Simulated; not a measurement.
**Generalised stacking fault on (112) of a Nb-Li solid solution (54 atoms): geometry optimisation**

The cell holds 54 atoms: 30 Nb and 24 Li. Cell: a = 8.820 Å, b = 4.801 Å, c = 25.177 Å, α = 90.0°, β = 87.2°, γ = 90.0°. It derives from Nb and Li. bcc Nb (a = 3.3949 A), cell with z along [112], 3 x 1 x 3 periods; the third cell vector is tilted by 0.417 of 1/2<111> (its sense, twinning or antitwinning, isn't checked) and lengthened by 0.2 A, so the cell holds one fault; displaced by a Gaussian of 0.01 A; 24 of 54 Nb sites given to Li at random (lattice constant by Vegard's rule between Nb and Li); then relaxed. The structure's axis is c.

| Quantity | Value |
| --- | --- |
| method | Kohn-Sham DFT, PBE, PAW (set soft_2), plane waves |
| program | unnamed code |
| settings of one run | cutoff 420 eV, 2×4×1 k-mesh, Fermi-Dirac occupations, smearing width 0.1 eV, threads 4, repeats 1×1×1 |
| cost | 3 runs, 23 min in all on 4 threads of Arm Neoverse V1, shared host (the runs of this entry) |
| notes | 117 levels are partly filled, by over 2 % (on the run’s k-points), as in a metal. The host structure and its lattice constant were typed by rule, without a check against the phase diagram. |
| energy change in the relaxation | -161.6 meV/atom |
| r.m.s. displacement | 0.763 Å |
| largest displacement | 1.933 Å |
| free energy per atom | -2619.6673 eV/atom |
| density | 4.606 g/cm³ |
| pressure | -4.578 GPa |
| r.m.s. force component | 0.00719 eV/Å |
| wall time of the 3 DFT runs | 23 min |

Relaxation lowers the energy by 162 meV/atom and moves atoms by 0.76 Å r.m.s.; the r.m.s. force component goes from 0.52 to 0.0072 eV/Å. First to last step the energy falls by 8.727 eV; the largest move, 1.93 Å, is that of Nb9.

[Hosts, paths, dates, database ids (printed as entryN), source tags and the programs' standing remarks are cut or masked in the printed files.]
